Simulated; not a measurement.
# AsP (honeycomb bilayer): band edges against the vacuum level

Aim: where the band edges of AsP (honeycomb bilayer) lie below the vacuum, level by level.

Program: an electronic-structure code. Level of theory: density functionals and G0W0, plane waves, PAW, Coulomb interaction cut off across the vacuum. Results are calculated unless marked as measured.

## Step 1: The starting structure

The cell holds 4 atoms: 2 P and 2 As. Cell: a = 3.439 Å, b = 3.439 Å, c = 34.200 Å, α = 90.0°, β = 90.0°, γ = 120.0°. Regions: layer 1 (PAs-hc), 2 atoms (1 P and 1 As); layer 2 (PAs-hc), 2 atoms (1 P and 1 As). Vacuum lies along c.

Coordinates:

```cif
data_structure
_symmetry_space_group_name_H-M 'P 1'
_symmetry_Int_Tables_number 1
_cell_length_a 3.4393
_cell_length_b 3.4393
_cell_length_c 34.2000
_cell_angle_alpha 90.000
_cell_angle_beta 90.000
_cell_angle_gamma 120.000
_cell_volume 350.34
loop_
_atom_site_label
_atom_site_type_symbol
_atom_site_fract_x
_atom_site_fract_y
_atom_site_fract_z
_atom_site_occupancy
P1 P 0.33333 0.66667 0.45783 1
As2 As 0.66667 0.33333 0.41924 1
P3 P 0.00000 0.00000 0.58076 1
As4 As 0.66667 0.33333 0.54229 1
```

The structure was relaxed with PBE-D3(BJ). In the band run's own cell and settings the largest force is 0.11 eV/Å. The runs that relaxed it are not among those shown. The default PAW set here is soft_2. Its files were made with PBE. The Coulomb interaction is cut off across the vacuum.

## Step 2: PBE, 6×6×1 mesh

Levels along a band path, at the cheap level, show where the edges lie and whether the meshes to come will hold them.

This step: DFT, PBE, plane waves, PAW.

File input.yaml:

```yaml
crystal:
  lattice:
    - [3.4392873884, 0.0, 0.0]
    - [-1.7196436942, 2.9785102493, 0.0]
    - [0.0, 0.0, 34.2]
  atoms:
    - { symbol: P, position: [0.3333333333, 0.6666666667, 0.4578310758] }
    - { symbol: As, position: [0.6666666667, 0.3333333333, 0.4192374731] }
    - { symbol: P, position: [0.0, 0.0, 0.5807625269] }
    - { symbol: As, position: [0.6666666667, 0.3333333333, 0.5422908274] }
  periodic: [true, true, false]
kpoints:
  mp_grid: { grid: [6, 6, 1] }
  band_path:
    path:
      - [0, 0, 0]
      - [0.5, 0, 0]
      - [0.3333333333333, 0.3333333333333, 0]
      - [0, 0, 0]
    npoints: 10
hamiltonian:
  xc: pbe
scf:
  occupations: { method: fermi_dirac, width: 0.02 }
  n_extra_bands: 5
output:
  eigenvalues: true
  forces: true
  stress: true
  write_density: true
  write_potential: true
  elf: true
  volumetric_format: npy
```

Started as:

```console
> dft run input.yaml --threads 4 --pin off --max-ram 17510MiB --backend cpu --events-out ev --progress --plain --runs-dir out
```

Numbers of over 12 decimals in the logs are rounded to 6 here.

The log of the run:

```text
scf.n_extra_bands = 5 over 20 filled bands (N_el = 40.0): the run solves 25 bands
Engine: dft, aarch64-unknown-linux-gnu
Pseudopotentials: kind: paw
Pseudopotential: P, paw, valence charge 5, recommended cutoff 420 eV (normal), P.paw
Pseudopotential: As, paw, valence charge 15, recommended cutoff 420 eV (normal), As.paw
Functional definition: PBE
  parameter kappa = 0.804
  parameter beta = 0.066725
  exchange = pbe_x(kappa = kappa, mu = beta*pi^2/3)
  correlation = pbe_c(beta = beta)
Crystal: 4 atoms, lattice volume = 350.343 Å³
Basis set: ecut = 420 eV, 6823 PW (Γ), exchange–correlation on 48×48×480 points (8 copies of the dense FFT grid, shifted against one another)
Bands: 25, of which v1, the nominal top of the filled ones, is band 20 counted from 1 (19 counted from 0)
Symmetry: 6 space group operations
Space group: P3m1 (ITA 156), of the structure as read, at distance tolerance 7.0e-5 Å
k-points: 7 of 36 (time reversal used)
Non-local potential: P, projectors of the file, l = 0: 2, l = 1: 2, l = 2: 2
Non-local potential: As, projectors of the file, l = 0: 2, l = 1: 2, l = 2: 3, l = 3: 1
PAW form: soft (Blöchl's): semilocal exchange-correlation on the pseudo side does not see the compensation charge
PAW one-centre angular grid: P, 110 points (default); XC on 64 Gauss nodes
PAW one-centre angular grid: As, 590 points (default); XC on 64 Gauss nodes
Initial density: superposition of atomic densities (neutral atoms: chi_scale 0, normalization atom), corrected by the library's trained network
Initial wavefunctions: pseudopotential atomic-orbital guess
Functional: x = pbe(κ = 0.804, μ = 0.219515), c = pbe(β = 0.066725)
SCF iter   1: F=—  HF=-11223.326778 eV  |F-HF|=—  |Δ(HF+E_count)|=         —  Δρ=1.43e-3  dr2=1.94e-1  ethr=1.77e-3  ⟨swp⟩=12.1  Hψ=1203  notcnv=0
preconditioner: auto → Resta (q_TF=auto, 1.900 Å⁻¹)  ε∞=2.0  [insulator: Δε(μ)=0.776 eV  Ē_g=8.831 eV  σ=0.020 eV  W_gap=1.00  n_scr=20 (ndim 8)  ℏωp=8.9 eV  f_vac=0.723  D(μ)=0.00/eV (n_scr^D=0)  ε∞_Penn≈2.0  vacuum switching on, ρ_ref=5.7e-3 e/Å³]
SCF iter   2: F=—  HF=-11223.359132 eV  |F-HF|=—  |Δ(HF+E_count)|=   3.24e-2  Δρ=3.26e-3  dr2=6.03e-1  ethr=4.86e-4  ⟨swp⟩=4.0  Hψ=344  notcnv=0  defer=6  recentre
SCF iter   3: F=—  HF=-11223.308836 eV  |F-HF|=—  |Δ(HF+E_count)|=   5.03e-2  Δρ=7.11e-4  dr2=1.43e-2  ethr=4.86e-4  ⟨swp⟩=3.6  Hψ=328  notcnv=0  defer=5
SCF iter   4: F=—  HF=-11223.307150 eV  |F-HF|=—  |Δ(HF+E_count)|=   1.69e-3  Δρ=3.19e-4  dr2=1.86e-3  ethr=3.57e-5  ⟨swp⟩=3.0  Hψ=335  notcnv=0  defer=5
SCF iter   5: F=—  HF=-11223.307119 eV  |F-HF|=—  |Δ(HF+E_count)|=   3.10e-5  Δρ=2.08e-4  dr2=2.14e-4  ethr=4.65e-6  ⟨swp⟩=2.4  Hψ=217  notcnv=0  defer=5
SCF iter   6: F=—  HF=-11223.307193 eV  |F-HF|=—  |Δ(HF+E_count)|=   7.40e-5  Δρ=8.78e-5  dr2=4.48e-5  ethr=5.34e-7  ⟨swp⟩=2.3  Hψ=245  notcnv=0  defer=5
SCF iter   7: F=—  HF=-11223.307195 eV  |F-HF|=—  |Δ(HF+E_count)|=   2.37e-6  Δρ=2.62e-5  dr2=3.52e-6  ethr=1.12e-7  ⟨swp⟩=2.6  Hψ=254  notcnv=0  defer=4
SCF iter   8: F=—  HF=-11223.307197 eV  |F-HF|=—  |Δ(HF+E_count)|=   1.70e-6  Δρ=6.53e-6  dr2=2.52e-7  ethr=8.79e-9  ⟨swp⟩=2.3  Hψ=249  notcnv=0  defer=4
SCF iter   9: F=-11223.307197 eV  HF=-11223.307197 eV  |F-HF|=2.30e-9  |Δ(HF+E_count)|=   2.81e-7  Δρ=1.28e-6  dr2=8.39e-9  ethr=2.50e-10  ⟨swp⟩=19.4  Hψ=1789  notcnv=0
SCF 1 converged in 9 iterations: F = -11223.307197 eV  dr2 = 8.39e-9
[...]
NSCF: frozen V_eff on 31 k-points
SCF converged after 9 iterations
Free energy (F): -11223.307197 eV
Harris-Foulkes:  -11223.307197 eV  (|F-HF|=2.30e-9)
Internal energy: -11223.307197 eV  (E = F + TS)
E sigma→0 (E₀):  -11223.307197 eV
Entropy (-TS):   -0.000000 eV (-0.000 meV/atom)
Fermi energy:    -4.657209 eV
--- Per-component energies (eV) ---
  E_band       = -1035.025938
  E_kinetic    = 343.119126
  E_local      = -88706.561959  (includes V_loc(G=0)·N_el)
  E_nonlocal   = -1272.737072
  E_hartree    = 44214.348436
  E_xc         = -279.805486
  E_vxc        = -277.709735  (∫ρ·V_xc dr)
  E_paw        = -4808.335988  (= ΣΔE_a)
  E_vpaw       = 450.157787  (= ΣTr[D̂ρ^β])
  E_aug_tail   = 0.000023  (compensation charges beyond the density's cutoff)
  E_ewald      = 39286.665723
  E_smearing   = -0.000000  (= −TS)
  E_closure    = 0.000000  (closes the sum)
  Σ components = -11223.307197   (vs F -11223.307197, Δ=0.00e0)
--- Forces (eV/Å), atoms counted from 1 ---
  atom   1  P      0.00000000     0.00000000    -0.09950484
  atom   2  As     0.00000000     0.00000000    -0.06627169
  atom   3  P      0.00000000     0.00000000     0.05742943
  atom   4  As     0.00000000    -0.00000000     0.10833626
  max |Σ_I F_I| component: 1.08e-5 eV/Å
--- 2D stress c σ (N/m, compression-positive) ---
        2.077651      -0.000000       0.000000
       -0.000000       2.077651       0.000000
        0.000000       0.000000       0.000000
  P = ½ c Tr σ = 2.0777 N/m
--- Band table (eV; the first three rows and the last of 7) ---
  k-point 0: bands = [... 16 lower, -6.0266, -5.5687, -5.5687, -5.0050, -3.1584, -2.4599 (-2.4599°), -2.2656, -2.2656, ... 1 higher]
  k-point 1: bands = [... 16 lower, -6.7523, -6.7284, -6.2849, -4.9852, -3.3656, -2.8265, -1.5612 (-1.5612°), -1.1307, ... 1 higher]
  k-point 2: bands = [... 16 lower, -7.6932, -7.2209, -6.7191, -6.0375, -4.3304, -3.3407, -1.9447, -1.2716, ... 1 higher]
  k-point 6: bands = [... 16 lower, -8.2842, -7.9949, -7.4235, -7.2136, -4.0472, -3.4201, -1.3420, -0.8642, ... 1 higher]
  ° read free of the cell's end (the report's vacuum.weakly_bound_levels)
```

The job ended after 3.6 s (4 threads of Arm Neoverse V2, shared host; peak memory 0.62 GiB; 14 s of CPU time).

The column dr2 measures how far the density is from self-consistency, as an energy; F and HF (Harris–Foulkes) agree once it is small.

Numbers from this step:

- filled bands: 20
- gap: 0.5473 eV
- valence top at: k = (0.067, 0.067, 0.000)
- conduction bottom at: k = (0.350, 0.000, 0.000)
- least direct gap: 1.459 eV
- cell height: 34.2 Å
- thickness between outer atoms: 5.524 Å
- ionisation potential (top face): 5.373 eV
- electron affinity (top face): 4.826 eV

The gap is indirect, with the least direct gap 0.91 eV higher.

Planar mean of the electrostatic potential energy against height above the sheet's middle:

```csv
height above the sheet's middle (Å),planar mean of the electrostatic potential energy (eV)
-9,-0.480
-8,-0.481
-7,-0.481
-6,-0.489
-5,-0.587
-4,-2.03
-3,-8.08
-2,-13.6
-1,-10.8
0,-1.51
1,-7.80
2,-11.4
3,-13.7
4,-0.820
5,0.400
6,0.475
7,0.480
8,0.481
9,0.480
```

## Step 3: HSE06, 6×6×1 mesh

The screened hybrid is the usual rung above semilocal functionals: a quarter of exact exchange, cut off beyond a few ångström.

This step: DFT, HSE06, plane waves, PAW.

File input.yaml:

```yaml
crystal:
  lattice:
    - [3.4392873884, 0.0, 0.0]
    - [-1.7196436942, 2.9785102493, 0.0]
    - [0.0, 0.0, 34.2]
  atoms:
    - { symbol: P, position: [0.3333333333, 0.6666666667, 0.4578310758] }
    - { symbol: As, position: [0.6666666667, 0.3333333333, 0.4192374731] }
    - { symbol: P, position: [0.0, 0.0, 0.5807625269] }
    - { symbol: As, position: [0.6666666667, 0.3333333333, 0.5422908274] }
  periodic: [true, true, false]
kpoints:
  mp_grid: { grid: [6, 6, 1] }
  band_path:
    path:
      - [0.0, 0.0, 0.0]
      - [0.5, 0.0, 0.0]
      - [0.3333333333, 0.3333333333, 0.0]
      - [0.0666666667, 0.0666666667, 0.0]
      - [0.35, 0.0, 0.0]
      - [0.25, 0.0, 0.0]
    npoints: 1
hamiltonian:
  xc: hse06
scf:
  occupations: { method: fixed }
  n_extra_bands: 5
output:
  eigenvalues: true
```

The log of the run:

```text
[...]
davidson cushion auto → on  (no smearing: the cushion is to keep the highest requested band from converging to the state above it; pin scf.eigensolver.cushion to override)
Crystal: 4 atoms, lattice volume = 350.343 Å³
Basis set: ecut = 420 eV, 6823 PW (Γ)
Bands: 25, of which v1, the nominal top of the filled ones, is band 20 counted from 1 (19 counted from 0)
[... 1 set-up line left out ...]
[...]
k-points: 7 of 36 (time reversal used)
[...]
SCF iter   1: F=—  HF=-11223.320240 eV  |F-HF|=—  |Δ(HF+E_count)|=         —  Δρ=1.38e-3  dr2=1.67e-1  ethr=1.77e-3  ⟨swp⟩=8.3  Hψ=832  notcnv=0
[...]
SCF iter   7: F=-11223.304488 eV  HF=-11223.304488 eV  |F-HF|=6.67e-7  |Δ(HF+E_count)|=   2.51e-5  Δρ=5.00e-5  dr2=1.30e-5  ethr=3.29e-8  ⟨swp⟩=4.0  Hψ=908  notcnv=0
SCF 1 stopped early in 7 iterations: F = -11223.304488 eV  dr2 = 1.30e-5
[...]
NSCF: frozen V_eff on 6 k-points
hybrid SCF converged: 2 outer / 12 inner (+7 warm-up), last move |dexx| = 1.31e-6 eV, tail = 7.12e-8 eV
Stability not checked: this state was not tested for a lower state beside it, because the functional holds exact exchange (a hybrid, or Hartree-Fock), whose exchange loop this test does not read (fock_operator; see scf.lower_state_search)
Free energy (F): -11226.406736 eV
Frozen-core exchange: fock
[...]
Internal energy: -11226.406736 eV  (E = F + TS)
E sigma→0 (E₀):  -11226.406736 eV
Fermi energy:    -5.372769 eV
[...]
--- Band table (eV; the first three rows and the last of 7) ---
  k-point 0: bands = [... 16 lower, -6.5228, -6.0308, -6.0308, -5.3728, -2.7634, -2.0477, -1.8982, -1.8982, ... 1 higher]
  k-point 1: bands = [... 16 lower, -7.3271, -7.3096, -6.8067, -5.3882, -3.0916, -2.5202, -1.1208, -0.7429, ... 1 higher]
  k-point 2: bands = [... 16 lower, -8.3534, -7.8446, -7.2949, -6.5347, -4.1502, -3.1112, -1.6302, -0.8839, ... 1 higher]
  k-point 6: bands = [... 16 lower, -9.0149, -8.7288, -8.1193, -7.8331, -3.8848, -3.1988, -0.9171, -0.4339, ... 1 higher]
  the weakly bound empty levels are not read free of the cell's end (exact_exchange)
```

Elapsed: 95 s, on 4 threads; peak memory 4.6 GiB.

Numbers from this step:

```
gap                             : 1.114 eV
valence top at                  : k = (0.067, 0.067, 0.000)
conduction bottom at            : k = (0.350, 0.000, 0.000)
least direct gap                : 2.102 eV
cell height                     : 34.2 Å
thickness between outer atoms   : 5.524 Å
ionisation potential (top face) : 5.777 eV
electron affinity (top face)    : 4.663 eV
exact-exchange fraction         : 0.25
```

The gap stands +0.57 eV against PBE.

## Step 4: G0W0@PBE, 228 bands, 6×6×1 mesh

Now the one-shot GW correction: screening in the RPA, then the self-energy of the levels asked for.

This step: G0W0 on PBE, plane waves, PAW.

File input.yaml:

```yaml
crystal:
  lattice:
    - [3.4392873884, 0.0, 0.0]
    - [-1.7196436942, 2.9785102493, 0.0]
    - [0.0, 0.0, 34.2]
  atoms:
    - { symbol: P, position: [0.3333333333, 0.6666666667, 0.4578310758] }
    - { symbol: As, position: [0.6666666667, 0.3333333333, 0.4192374731] }
    - { symbol: P, position: [0.0, 0.0, 0.5807625269] }
    - { symbol: As, position: [0.6666666667, 0.3333333333, 0.5422908274] }
  periodic: [true, true, false]
kpoints:
  mp_grid: { grid: [6, 6, 1] }
hamiltonian:
  xc: pbe
scf:
  occupations: { method: fixed }
gw:
  n_empty_bands: 208
  ecut_chi: 41
  qp_bands: [v2, c2]
  qp_kpoints: band_edges
  screening: { model: contour_deformation }
```

The log of the run:

```text
[...]
Crystal: 4 atoms, lattice volume = 350.343 Å³
Basis set: ecut = 420 eV, 6823 PW (Γ)
Bands: 24, of which v1, the nominal top of the filled ones, is band 20 counted from 1 (19 counted from 0)
[... 1 set-up line left out ...]
[...]
k-points: 7 of 36 (time reversal used)
[...]
1    22     -2.8264    -8.9655    -3.5080   -13.1732  0.7398    -2.1189    -2.1267  root
[...]
6    19     -7.4234   -15.8243     2.4792   -13.1356  0.6915    -7.6334    -7.6330  root
     6    20     -7.2135   -16.1104     2.1384   -13.8143  0.7143    -7.3739    -7.3712  root
     6    21     -4.0471    -7.5513    -3.2019   -11.2215  0.7487    -3.5744    -3.5788  root
     6    22     -3.4200    -7.7292    -3.3045   -11.5493  0.7475    -2.8981    -2.9043  root
[key lines of the parts left out:]
SCF converged after 9 iterations
Free energy (F): -11223.307214 eV
Fermi energy:    -4.985084 eV
```

Wall time 56 s (4 threads); peak memory 2 GiB; 3.6 min of CPU time.

Numbers from this step:

```
bands summed                                 : 228
plane waves in the screening matrix          : 197
G0W0 gap on the mesh                         : 1.309 eV
k of the valence top                         : 0, 0.1667, 0
k of the conduction bottom                   : 0, 0.3333, 0
starting gap on the mesh                     : 0.6548 eV
least direct G0W0 gap on the computed points : 2.397 eV
```

The gap on the mesh goes from 0.65 eV to 1.31 eV, a correction of +0.65 eV. Between the two edge states, bare exchange in place of the xc potential would open the gap by 5.09 eV, and correlation takes back 4.43 eV. The start differs from the 0.55 eV found before because this mesh misses an edge.

## Step 5: G0W0@PBE, 536 bands, 6×6×1 mesh

Bands and screening cutoff are moved together, since each hides the error of the other.

input.yaml, as its differences from that of step 4:

```diff
@@ -17,5 +17,6 @@
   occupations: { method: fixed }
+  convergence: { dr2_threshold: 1.0e-10 }
 gw:
-  n_empty_bands: 208
-  ecut_chi: 41
+  n_empty_bands: 516
+  ecut_chi: 75.0
   qp_bands: [v2, c2]
```

The log of the run:

```text
[...]
Crystal: 4 atoms, lattice volume = 350.343 Å³
Basis set: ecut = 420 eV, 6823 PW (Γ)
Bands: 24, of which v1, the nominal top of the filled ones, is band 20 counted from 1 (19 counted from 0)
[... 1 set-up line left out ...]
[...]
k-points: 7 of 36 (time reversal used)
[...]
1    22     -2.8266    -8.9655    -3.7513   -13.1732  0.7357    -2.3685    -2.3702  root
[...]
6    19     -7.4236   -15.8244     2.2170   -13.1356  0.6876    -7.9012    -7.8952  root
     6    20     -7.2137   -16.1104     1.8435   -13.8143  0.7114    -7.6706    -7.6662  root
     6    21     -4.0472    -7.5513    -3.3784   -11.2215  0.7458    -3.7534    -3.7555  root
     6    22     -3.4201    -7.7292    -3.4896   -11.5493  0.7447    -3.0872    -3.0897  root
[key lines of the parts left out:]
SCF converged after 14 iterations
Free energy (F): -11223.307214 eV
Fermi energy:    -4.985265 eV
```

Wall time 5.3 min (4 threads); peak memory 5.6 GiB.

Numbers from this step:

| Item | Value |
| --- | --- |
| bands summed | 536 |
| plane waves in the screening matrix | 559 |
| G0W0 gap on the mesh | 1.420 eV |
| k of the valence top | 0, 0.1667, 0 |
| k of the conduction bottom | 0, 0.3333, 0 |
| starting gap on the mesh | 0.6548 eV |
| least direct G0W0 gap on the computed points | 2.485 eV |

Against the run with 6×6×1 mesh, 208 empty bands, screening to 41 eV, the gap moves by +0.11 eV.

## Step 6: Edges on one scale

Energies in eV below the vacuum level of the top face. Times are wall times on 4 threads of Arm Neoverse V2, shared host, good to a factor of about two.

```csv
level,mesh,ionisation potential,electron affinity,difference,time
PBE,6×6×1,5.37,4.83,0.55,3.6 s
HSE06,6×6×1,5.78,4.66,1.11,95 s
"G0W0@PBE, 228 bands",6×6×1,5.57,4.26,1.31,56 s
"G0W0@PBE, 536 bands",6×6×1,5.88,4.46,1.42,5.3 min
```

## Step 7: Outcome

- PBE: IP 5.37 eV, EA 4.83 eV
- HSE06: IP 5.78 eV, EA 4.66 eV
- G0W0@PBE, 536 bands (short of the band limit): IP 5.88 eV, EA 4.46 eV
- estimated G0W0 limit: IP 6.11 eV, EA 4.61 eV
- known limits: not at the basis limit; coarse mesh for a sheet; no spin-orbit coupling

In words: From 228 to 536 bands the ionisation potential grows by +0.31 eV while the gap changes by +0.11 eV. A line in one over the bands estimates limits of 6.11 eV and 4.61 eV. The sheet has a dipole: the vacuum levels of its two faces differ (by 0.96 eV in one of the runs), so the bottom face's values shift. The 6×6×1 mesh misses a band edge: over a band path and the mesh of a run apart the PBE gap is 0.55 eV, so the G0W0 gap over the zone may lie about 0.11 eV below its value on the mesh. Absolute G0W0 levels, the valence edge above all, usually converge more slowly with bands than the gap, and all values hold for this one mesh. The mesh in the plane is coarse for a sheet; gap and any exciton binding can still move on denser ones. The many-body steps are scalar-relativistic: spin-orbit coupling is not in them.

[Paths, hosts, dates, memory and timing lines, banners, echoed tables and standing remarks are left out of the program output.]

[Logs are printed without paths, hosts, clocks, repeated set-up lines and the standing remarks that a program may print on its own settings, such as how far it seeks lower states.]

[Runs of the session that timed out or met a known fault of the program may be left out.]

[Cells called generated may have been cut or substituted from an entry of the Crystallography Open Database or the Materials Project.]

[Hosts, paths, dates, database ids (printed as entryN), source tags and the programs' standing remarks are cut or masked in the printed files.]
